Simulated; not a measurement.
## The V2CO2 MXene monolayer under a gate

Aim: charge, voltage and capacitance of the V2CO2 MXene monolayer in a field-effect set-up.

Program: an electronic-structure code. Level of theory: plane-wave DFT, PBE-D3(BJ), built-in PAW. Results are calculated unless marked as measured.

## 1. The starting structure

The cell holds 5 atoms: 2 O, 2 V and 1 C. Its edges and angles: a = 3.012 Å, b = 3.012 Å, c = 39.998 Å, α = 90.0°, β = 90.0°, γ = 120.0°. Vacuum lies along c.

## 2. Relaxation

The starting cell is a guess, so the in-plane lattice and the atoms are relaxed first, with the slab cut off from its images along the normal.

input.yaml reads:

```yaml
crystal:
  lattice:
    - [3.012152, 0.0, 0.0]
    - [-1.506076, 2.6086001521, 0.0]
    - [0.0, 0.0, 39.9983650771]
  atoms:
    - { symbol: O, position: [0.3333333333, 0.6666666667, 0.4437681382] }
    - { symbol: V, position: [0.6666666667, 0.3333333333, 0.4702859123], spin: 2.0 }
    - { symbol: C, position: [0.0, 0.0, 0.5] }
    - { symbol: V, position: [0.3333333333, 0.6666666667, 0.5297140877], spin: 2.0 }
    - { symbol: O, position: [0.6666666667, 0.3333333333, 0.5562318618] }
  periodic: [true, true, false]
magnetization:
  spin_polarized: true
kpoints:
  mp_grid: { grid: [12, 12, 1] }
hamiltonian:
  xc: pbe
  dispersion: d3bj
scf:
  occupations: { method: fermi_dirac, width: 0.05 }
  convergence: { dr2_threshold: 1.0e-09 }
relax:
  f_tol: 0.004
  max_steps: 90
  cell: {}
output:
  write_potential: true
  write_density: true
  volumetric_format: npy
```

On the command line:

```console
dft run input.yaml --threads 4 --pin off --max-ram 12288MiB --backend cpu --events-out ev --progress --plain --runs-dir out
```

Numbers of over 12 decimals in the logs are rounded to 6 here.

Output:

```text
Warning: relax.cell: scf.convergence.dr2_threshold = 1e-9 eV is looser than the 2.37865765782e-10 eV advised for a relaxation that steers and ends on the stress (1e-10 eV for each atom of the cell: 5, times the square of relax.cell.stress_2d_tol = 0.05 N/m over 14.5 Å (the atoms' height at the walk's start and 5 Å past either face), 3.449e-2 GPa, over a crystal's default 0.05). What an SCF threshold leaves in a stress goes as its square root, and in the free energy as the threshold itself, and one threshold admits the most on a small cell: [figures from the program's tests cut] Set scf.convergence.dr2_threshold to 2.37865765782e-10 eV or tighter. [rest of the remark cut]
Engine: dft, aarch64-unknown-linux-gnu
Pseudopotentials: kind: paw
Pseudopotential: O, paw, valence charge 6, recommended cutoff 420 eV (normal), O.paw
Pseudopotential: V, paw, valence charge 13, recommended cutoff 420 eV (normal), V.paw
Pseudopotential: C, paw, valence charge 4, recommended cutoff 420 eV (normal), C.paw
Functional definition: PBE
  parameter kappa = 0.804
  parameter beta = 0.066725
  exchange = pbe_x(kappa = kappa, mu = beta*pi^2/3)
  correlation = pbe_c(beta = beta)
Crystal: 5 atoms, lattice volume = 314.287 Å³
Basis set: ecut = 420 eV, 5953 PW (Γ), exchange–correlation on 48×48×540 points (8 copies of the dense FFT grid, shifted against one another)
Bands: 28, of which v1, the nominal top of the filled ones, is band 21 counted from 1 (20 counted from 0)
Symmetry: 12 space group operations
Space group: P-3m1 (ITA 164), of the structure as read, at distance tolerance 6.8e-5 Å
Magnetic group: BNS 164.85 (UNI 1315), of the structure as read, at distance tolerance 6.8e-5 Å
k-points: 19 of 144
Non-local potential: O, projectors of the file, l = 0: 2, l = 1: 2, l = 2: 1
Non-local potential: V, projectors of the file, l = 0: 3, l = 1: 2, l = 2: 3, l = 3: 1
Non-local potential: C, projectors of the file, l = 0: 2, l = 1: 2, l = 2: 1
PAW form: soft (Blöchl's): semilocal exchange-correlation on the pseudo side does not see the compensation charge
PAW one-centre angular grid: O, 110 points (default); XC on 64 Gauss nodes
PAW one-centre angular grid: V, 590 points (default); XC on 64 Gauss nodes
PAW one-centre angular grid: C, 110 points (default); XC on 64 Gauss nodes
Initial density: superposition of atomic densities (neutral atoms: chi_scale 0, normalization atom)
Starting moments: Σ|m| = 4 μB on 2 of 5 sites
Initial wavefunctions: pseudopotential atomic-orbital guess
Functional: x = pbe(κ = 0.804, μ = 0.219515), c = pbe(β = 0.066725)
SCF iter   1: F=—  HF=-7219.207748 eV  |F-HF|=—  |Δ(HF+E_count)|=         —  Δρ=5.84e-2 (↑5.84e-2 ↓3.60e-2)  dr2=2.73e1  dr2_m=1.45e0  M=1.864 μB ∫|m|=2.252 μB  β_m=0.30  ethr=3.10e-3  ⟨swp⟩=15.1  Hψ=7806  notcnv=0
Mixer restart at iter 1: flushing history
preconditioner: auto → LDOS  [metal: Δε(μ)=0.010 eV  Ē_g=9.829 eV  σ=0.050 eV  W_gap=0.05  n_scr=24 (ndim 8)  ℏωp=10.7 eV  f_vac=0.803  D(μ)=2.61/eV (n_scr^D=14)]
spin=Collinear: LDOS preconditioning applied to the charge; magnetization (m = ρ↑ − ρ↓) channel mixes plain (no charge-response kernel on spin).
SCF iter   2: F=—  HF=-7214.542439 eV  |F-HF|=—  |Δ(HF+E_count)|=    4.67e0  Δρ=3.09e-2 (↑3.09e-2 ↓1.80e-2)  dr2=6.79e0  dr2_m=5.78e-1  M=1.835 μB ∫|m|=2.324 μB  β_m=0.45  ethr=3.10e-3  ⟨swp⟩=4.8  Hψ=3168  notcnv=0  defer=25
SCF iter   3: F=—  HF=-7213.162998 eV  |F-HF|=—  |Δ(HF+E_count)|=    1.38e0  Δρ=7.65e-3 (↑6.77e-3 ↓7.65e-3)  dr2=8.44e-2  dr2_m=9.73e-2  M=1.610 μB ∫|m|=2.175 μB  β_m=0.68  ethr=3.10e-3  ⟨swp⟩=4.3  Hψ=3095  notcnv=0  defer=25
SCF iter   4: F=—  HF=-7213.946109 eV  |F-HF|=—  |Δ(HF+E_count)|=         —  Δρ=2.14e-2 (↑2.14e-2 ↓1.61e-2)  dr2=1.01e-1  dr2_m=1.00e0  M=0.133 μB ∫|m|=0.480 μB  β_m=1.00  ethr=2.01e-4  ⟨swp⟩=3.8  Hψ=3015  notcnv=0  defer=20  κ⁻¹=1.5e-3(r=2)
SCF iter   5: F=—  HF=-7213.634370 eV  |F-HF|=—  |Δ(HF+E_count)|=   3.12e-1  Δρ=4.17e-3 (↑4.17e-3 ↓1.85e-3)  dr2=7.69e-2  dr2_m=1.41e-2  M=0.055 μB ∫|m|=0.191 μB  β_m=0.68  ethr=1.19e-4  ⟨swp⟩=3.8  Hψ=2823  notcnv=0  defer=16
SCF iter   6: F=—  HF=-7213.652867 eV  |F-HF|=—  |Δ(HF+E_count)|=   1.85e-2  Δρ=1.48e-3 (↑1.48e-3 ↓1.28e-3)  dr2=4.06e-3  dr2_m=5.12e-3  M=0.032 μB ∫|m|=0.117 μB  β_m=0.84  ethr=1.19e-4  ⟨swp⟩=4.2  Hψ=2611  notcnv=0  defer=1
SCF iter   7: F=—  HF=-7213.655466 eV  |F-HF|=—  |Δ(HF+E_count)|=   2.60e-3  Δρ=5.83e-4 (↑5.83e-4 ↓5.65e-4)  dr2=3.15e-3  dr2_m=6.59e-4  M=0.012 μB ∫|m|=0.042 μB  β_m=0.90  ethr=9.67e-6  ⟨swp⟩=3.7  Hψ=2498  notcnv=0
SCF iter   8: F=—  HF=-7213.655372 eV  |F-HF|=—  |Δ(HF+E_count)|=   9.40e-5  Δρ=3.79e-4 (↑3.70e-4 ↓3.79e-4)  dr2=2.49e-3  dr2_m=2.15e-5  M=0.002 μB ∫|m|=0.009 μB  β_m=0.75  ethr=7.50e-6  ⟨swp⟩=3.1  Hψ=2174  notcnv=0
SCF iter   9: F=—  HF=-7213.655364 eV  |F-HF|=—  |Δ(HF+E_count)|=   7.88e-6  Δρ=6.58e-5 (↑6.58e-5 ↓4.93e-5)  dr2=1.78e-5  dr2_m=4.57e-6  M=0.000 μB ∫|m|=0.003 μB  β_m=0.76  ethr=5.93e-6  ⟨swp⟩=2.9  Hψ=1793  notcnv=0
SCF iter  10: F=—  HF=-7213.655354 eV  |F-HF|=—  |Δ(HF+E_count)|=   1.07e-5  Δρ=5.66e-5 (↑2.70e-5 ↓5.66e-5)  dr2=1.43e-5  dr2_m=2.17e-6  M=0.001 μB ∫|m|=0.003 μB  β_m=0.76  ethr=4.24e-8  ⟨swp⟩=3.6  Hψ=2572  notcnv=0
SCF iter  11: F=—  HF=-7213.655352 eV  |F-HF|=—  |Δ(HF+E_count)|=   1.97e-6  Δρ=1.20e-5 (↑1.20e-5 ↓7.45e-6)  dr2=1.65e-6  dr2_m=1.33e-7  M=0.000 μB ∫|m|=0.000 μB  β_m=0.74  ethr=3.40e-8  ⟨swp⟩=3.3  Hψ=2191  notcnv=0
SCF iter  12: F=—  HF=-7213.655352 eV  |F-HF|=—  |Δ(HF+E_count)|=   4.53e-7  Δρ=4.32e-6 (↑3.97e-6 ↓4.32e-6)  dr2=2.02e-7  dr2_m=2.40e-8  M=0.000 μB ∫|m|=0.000 μB  β_m=0.74  ethr=3.93e-9  ⟨swp⟩=2.9  Hψ=1884  notcnv=0
SCF iter  13: F=—  HF=-7213.655352 eV  |F-HF|=—  |Δ(HF+E_count)|=   7.25e-8  Δρ=1.33e-6 (↑1.33e-6 ↓1.16e-6)  dr2=1.52e-8  dr2_m=9.86e-10  M=0.000 μB ∫|m|=0.000 μB  β_m=0.83  ethr=4.81e-10  ⟨swp⟩=3.3  Hψ=2013  notcnv=0
SCF iter  14: F=—  HF=-7213.655352 eV  |F-HF|=—  |Δ(HF+E_count)|=   3.87e-8  Δρ=2.78e-7 (↑2.78e-7 ↓2.59e-7)  dr2=3.13e-10  dr2_m=7.54e-11  M=0.000 μB ∫|m|=0.000 μB  β_m=0.75  ethr=3.63e-11  ⟨swp⟩=3.4  Hψ=2390  notcnv=0
SCF iter  15: F=-7213.655352 eV  HF=-7213.655352 eV  |F-HF|=4.10e-10  |Δ(HF+E_count)|=  7.15e-10  Δρ=8.64e-8 (↑8.64e-8 ↓6.02e-8)  dr2=1.01e-11  dr2_m=1.23e-11  M=0.000 μB ∫|m|=0.000 μB  ethr=1.00e-12  ⟨swp⟩=7.5  Hψ=7847  notcnv=0
[...]
relax step   6: F+E_penalty+E_count = -7214.15672378 eV  Δ(F+E_penalty+E_count) = +1.083e-2 eV  max|allowed force component| = 2.685e-3 eV/Å  Δτ_max = 0.0000 Å  P = -0.297 N/m  Ω = 287.048 Å³  fix = [c, alpha, beta]  reactions: c -0.000 N/m  stress off target by 2.97e-1 N/m on what of the cell is left free  SCF on the basis re-selected at this cell (its energy is not comparable with the rows above)  (7 SCF iters)
[...]
relax step   7: F+E_penalty+E_count = -7214.15710122 eV  Δ(F+E_penalty+E_count) = -3.774e-4 eV  max|allowed force component| = 9.302e-3 eV/Å  Δτ_max = 0.0012 Å  P = -0.045 N/m  Ω = 286.658 Å³  energy of the carried Pulay correction = +2.714e-4 eV  fix = [c, alpha, beta]  reactions: c -0.000 N/m  (8 SCF iters, accepted)
[...]
relax step   8: F+E_penalty+E_count = -7214.15715911 eV  Δ(F+E_penalty+E_count) = -5.788e-5 eV  max|allowed force component| = 7.019e-5 eV/Å  Δτ_max = 0.0005 Å  P = -0.001 N/m  Ω = 286.585 Å³  energy of the carried Pulay correction = +3.228e-4 eV  fix = [c, alpha, beta]  reactions: c -0.000 N/m  (7 SCF iters, accepted)
iter 1 solved again at ethr=4.84e-8 eV; its pass at ethr=3.10e-3 eV (dr2=2.03e-5 eV) is discarded
SCF iter   1: F=—  HF=-7214.156781 eV  |F-HF|=—  |Δ(HF+E_count)|=         —  Δρ=3.01e-6 (↑3.01e-6 ↓3.00e-6)  dr2=2.20e-8  dr2_m=1.69e-11  M=0.000 μB ∫|m|=0.000 μB  β_m=0.65  ethr=4.84e-8  ⟨swp⟩=7.2  Hψ=13476  notcnv=0
preconditioner: auto → Resta (q_TF=auto, 1.981 Å⁻¹)  ε∞=2.7  [insulator: Δε(μ)=0.128 eV  Ē_g=8.578 eV  σ=0.050 eV  W_gap=0.50  n_scr=24 (ndim 8)  ℏωp=11.2 eV  f_vac=0.817  D(μ)=1.77/eV (n_scr^D=12)  ε∞_Penn≈2.7  vacuum switching on, ρ_ref=5.3e-3 e/Å³]
spin=Collinear: Resta preconditioning applied to the charge; magnetization (m = ρ↑ − ρ↓) channel mixes plain (no charge-response kernel on spin).
SCF iter   2: F=—  HF=-7214.156809 eV  |F-HF|=—  |Δ(HF+E_count)|=   2.74e-5  Δρ=1.19e-6 (↑1.16e-6 ↓1.19e-6)  dr2=5.05e-9  dr2_m=7.35e-12  M=0.000 μB ∫|m|=0.000 μB  β_m=0.55  ethr=5.25e-11  ⟨swp⟩=4.7  Hψ=3238  notcnv=0
SCF iter   3: F=—  HF=-7214.156809 eV  |F-HF|=—  |Δ(HF+E_count)|=   6.86e-9  Δρ=6.00e-7 (↑6.00e-7 ↓5.98e-7)  dr2=1.92e-9  dr2_m=3.77e-12  M=0.000 μB ∫|m|=0.000 μB  β_m=0.56  ethr=1.20e-11  ⟨swp⟩=3.3  Hψ=2096  notcnv=0
SCF iter   4: F=—  HF=-7214.156809 eV  |F-HF|=—  |Δ(HF+E_count)|=   2.12e-9  Δρ=2.39e-7 (↑2.27e-7 ↓2.39e-7)  dr2=1.03e-9  dr2_m=1.21e-12  M=0.000 μB ∫|m|=0.000 μB  β_m=0.54  ethr=4.58e-12  ⟨swp⟩=3.0  Hψ=2087  notcnv=0
SCF iter   5: F=—  HF=-7214.156809 eV  |F-HF|=—  |Δ(HF+E_count)|=  4.44e-10  Δρ=1.67e-7 (↑1.47e-7 ↓1.67e-7)  dr2=4.38e-10  dr2_m=5.38e-13  M=0.000 μB ∫|m|=0.000 μB  β_m=0.58  ethr=2.45e-12  ⟨swp⟩=2.3  Hψ=1314  notcnv=0
SCF iter   6: F=-7214.156809 eV  HF=-7214.156809 eV  |F-HF|=5.62e-10  |Δ(HF+E_count)|=  6.24e-10  Δρ=2.06e-7 (↑1.94e-7 ↓2.06e-7)  dr2=7.02e-10  dr2_m=1.13e-13  M=0.000 μB ∫|m|=0.000 μB  ethr=1.04e-12  ⟨swp⟩=11.0  Hψ=8215  notcnv=0
the starting moments were not kept: the SCF closed with an absolute magnetisation of 8.3e-7 μB, where they sum to 4 μB in size (2 sites). That is at most 0.1 of that sum. Measured as dr2_m measures the in/out step, that magnetisation stands 1.7e-13 eV from none, at or under the dr2_threshold of 1.0e-9 eV: it is no larger than a step whose dr2_m would equal this threshold.
SCF 9 converged in 6 iterations: F = -7214.156809 eV  dr2 = 7.02e-10
relax step   9: F+E_penalty+E_count = -7214.15680887 eV  Δ(F+E_penalty+E_count) = +3.502e-4 eV  max|allowed force component| = 1.220e-4 eV/Å  Δτ_max = 0.0000 Å  P = -0.007 N/m  Ω = 286.585 Å³  fix = [c, alpha, beta]  reactions: c -0.000 N/m  stress off target by 6.97e-3 N/m on what of the cell is left free  SCF on the basis re-selected at this cell (its energy is not comparable with the rows above)  (6 SCF iters)
basis re-selected at this cell: Δ(F+E_penalty+E_count) = +3.502e-4 eV, ΔP = -0.006 N/m vs the last step (what re-selecting the basis moved, of the pressure what is left beyond the Pulay correction that the steps carried, after the strain that the cell walked since its last selection, with what the two solves' SCF thresholds leave and, on support functions, any second-order correction that the steps lacked; it is no m [...]
WARN: The output density's exchange-correlation potential varies sharply where the density is thin. Do not read a vacuum level from v_tot or v_xc, or from such a field of the output density. On a cell that repeats whose density bears no net charge and no dipole along the vacuum's axis use v_es (v_loc + v_h of the components); under efield.dipole_correction with no amplitude use v_es + v_field, which holds any externa [...]
SCF converged after 6 iterations
Magnetization: 0.0000 μB (21.0000 up, 21.0000 down)
Absolute magnetization: 0.0000 μB (∫|ρ↑−ρ↓|, with the PAW one-centre terms)
Spin contamination: 0.0000 ħ² per cell (⟨S²⟩ above its minimum at these occupations)
Per-site moments (μB) at R_I (Å): [(-4.919154989678955e-8, 0.804634), (2.2644029049146503e-7, 0.804634), (-1.1910565583184211e-7, 0.841485), (2.2644029045590185e-7, 0.804634), (-4.919154990939453e-8, 0.804634)]
Free energy (F): -7214.156809 eV
Harris-Foulkes:  -7214.156809 eV  (|F-HF|=5.62e-10)
Internal energy: -7214.142563 eV  (E = F + TS)
E sigma→0 (E₀):  -7214.149686 eV
Entropy (-TS):   -0.014246 eV (-2.849 meV/atom)
Fermi energy:    -6.598002 eV
--- Per-component energies (eV) ---
  E_band       = -1189.115069
  E_kinetic    = 1113.991013
  E_local      = -185206.346651  (includes V_loc(G=0)·N_el)
  E_nonlocal   = 23.424630
  E_hartree    = 91963.162521
  E_xc         = -458.776002
  E_vxc        = -581.674779  (∫ρ·V_xc dr)
  E_paw        = -2635.197103  (= ΣΔE_a)
  E_vpaw       = -464.835878  (= ΣTr[D̂ρ^β])
  E_aug_tail   = 0.005410  (compensation charges beyond the density's cutoff)
  E_ewald      = 87986.792723
  E_disp       = -1.199103  (pairwise vdW)
  E_smearing   = -0.014246  (= −TS)
  E_closure    = -0.000000  (closes the sum)
  Σ components = -7214.156809   (vs F -7214.156809, Δ=0.00e0)
--- Forces (eV/Å), atoms counted from 1 ---
  atom   1  O      0.00000000     0.00000000     0.00000411
  atom   2  V     -0.00000000    -0.00000000    -0.00012195
  atom   3  C      0.00000000    -0.00000000     0.00000000
  atom   4  V      0.00000000     0.00000000     0.00012195
  atom   5  O      0.00000000    -0.00000000    -0.00000411
  max |Σ_I F_I| component: 1.85e-17 eV/Å
--- 2D stress c σ (N/m, compression-positive) ---
       -0.006972      -0.000000       0.000000
       -0.000000      -0.006972      -0.000000
        0.000000      -0.000000      -0.000000
  P = ½ c Tr σ = -0.0070 N/m
--- Band table (eV; the first three rows and the last of 38) ---
  k-point 0 ↑: bands = [... 17 lower, -8.1738, -7.4598, -7.4598, -7.3283, -7.3283, -6.2819, -6.2439, -6.2439, ... 3 higher]
  k-point 1 ↑: bands = [... 17 lower, -8.4010, -8.1446, -8.0426, -7.0195, -6.7316, -6.2382, -6.1430, -5.9849, ... 3 higher]
  k-point 2 ↑: bands = [... 17 lower, -9.6524, -8.7635, -8.1524, -7.1423, -6.5034, -5.9971, -5.6699, -5.5785, ... 3 higher]
  k-point 18 ↓: bands = [... 17 lower, -10.7693, -10.1381, -10.1381, -6.3503, -6.0905, -6.0905, -5.0038, -5.0038, ... 3 higher]
  the weakly bound empty levels are not read free of the cell's end (no_gap_told)
--- Relaxed structure (7 steps of the walk, 7 accepted, 2 SCFs on fresh bases) ---
  F+E_penalty+E_count = -7214.15680887 eV   max|allowed force component| = 1.220e-4 eV/Å   (the final SCF, on the basis selected at the relaxed cell)
  cell:  # Å, volume = 286.5846 Å³
    - [2.876338, 0.0, 0]
    - [-1.438169, 2.490982, 0]
    - [0, 0, 39.9983650771]
  atoms:
    - { symbol: O, position: [0.333333, 0.666667, 0.444796] }
    - { symbol: V, position: [0.666667, 0.333333, 0.470380] }
    - { symbol: C, position: [0, 0, 0.5] }
    - { symbol: V, position: [0.333333, 0.666667, 0.529620] }
    - { symbol: O, position: [0.666667, 0.333333, 0.555204] }
```

It took 66 s on 4 threads of Arm Neoverse V1, shared host; peak memory 0.85 GiB.

The steps of the relaxation:

| step | energy less that of the first step (eV) | largest force component (eV/Å) | volume (Å³) |
| --- | --- | --- | --- |
| 1 | 0.0000 | 1.4027 | 314.29 |
| 2 | -0.4471 | 0.7420 | 293.37 |
| 3 | -0.5013 | 0.3228 | 286.48 |
| 4 | -0.5123 | 0.0284 | 286.64 |
| 5 | -0.5122 | 0.0032 | 287.05 |
| 6* | -0.5014 | 0.0027 | 287.05 |
| 7 | -0.5017 | 0.0093 | 286.66 |
| 8 | -0.5018 | 0.0001 | 286.58 |
| 9* | -0.5015 | 0.0001 | 286.58 |

Relaxation steps marked * repeat the geometry before them on a plane-wave basis chosen anew for their cell, so energy and pressure can jump there.

Forces are held to the 12 operations that the run works with; a distortion that breaks them can't arise in this run.

| cell as run | before | after | change |
| --- | --- | --- | --- |
| a (Å) | 3.012 | 2.876 | -4.5 % |
| b (Å) | 3.012 | 2.876 | -4.5 % |

The atoms that moved most (Å, along periodic axes as changes of fractional coordinates times the final cell, across vacuum about the mean position):

| atom | dx | dy | dz | length |
| --- | --- | --- | --- | --- |
| O1 | 0.000 | 0.000 | 0.041 | 0.041 |
| O5 | 0.000 | 0.000 | -0.041 | 0.041 |

Final coordinates:

```xyz
5
Lattice="2.8763 0.0000 0.0000 -1.4382 2.4910 0.0000 0.0000 0.0000 39.9984" Properties=species:S:1:pos:R:3
O     0.0000    1.6607   17.7911
V     1.4382    0.8303   18.8144
C     0.0000    0.0000   19.9992
V     0.0000    1.6607   21.1840
O     1.4382    0.8303   22.2073
```

Numbers from this step:

| Property | Result |
| --- | --- |
| energy at zero smearing | -7214.1497 eV |

The lattice constant a goes from 3.012 to 2.876 Å.

(Continued in part 2 of 3.)

[Logs are printed without paths, hosts, clocks, repeated set-up lines and the standing remarks that a program may print on its own settings, such as how far it seeks lower states.]

[Hosts, paths, dates, database ids (printed as entryN), source tags and the programs' standing remarks are cut or masked in the printed files.]

[Maps of the electrostatic potential energy from the program leave out the sawtooth potential of an applied field or a dipole correction, so their vacuum need not be flat; planar profiles and work functions include it.]
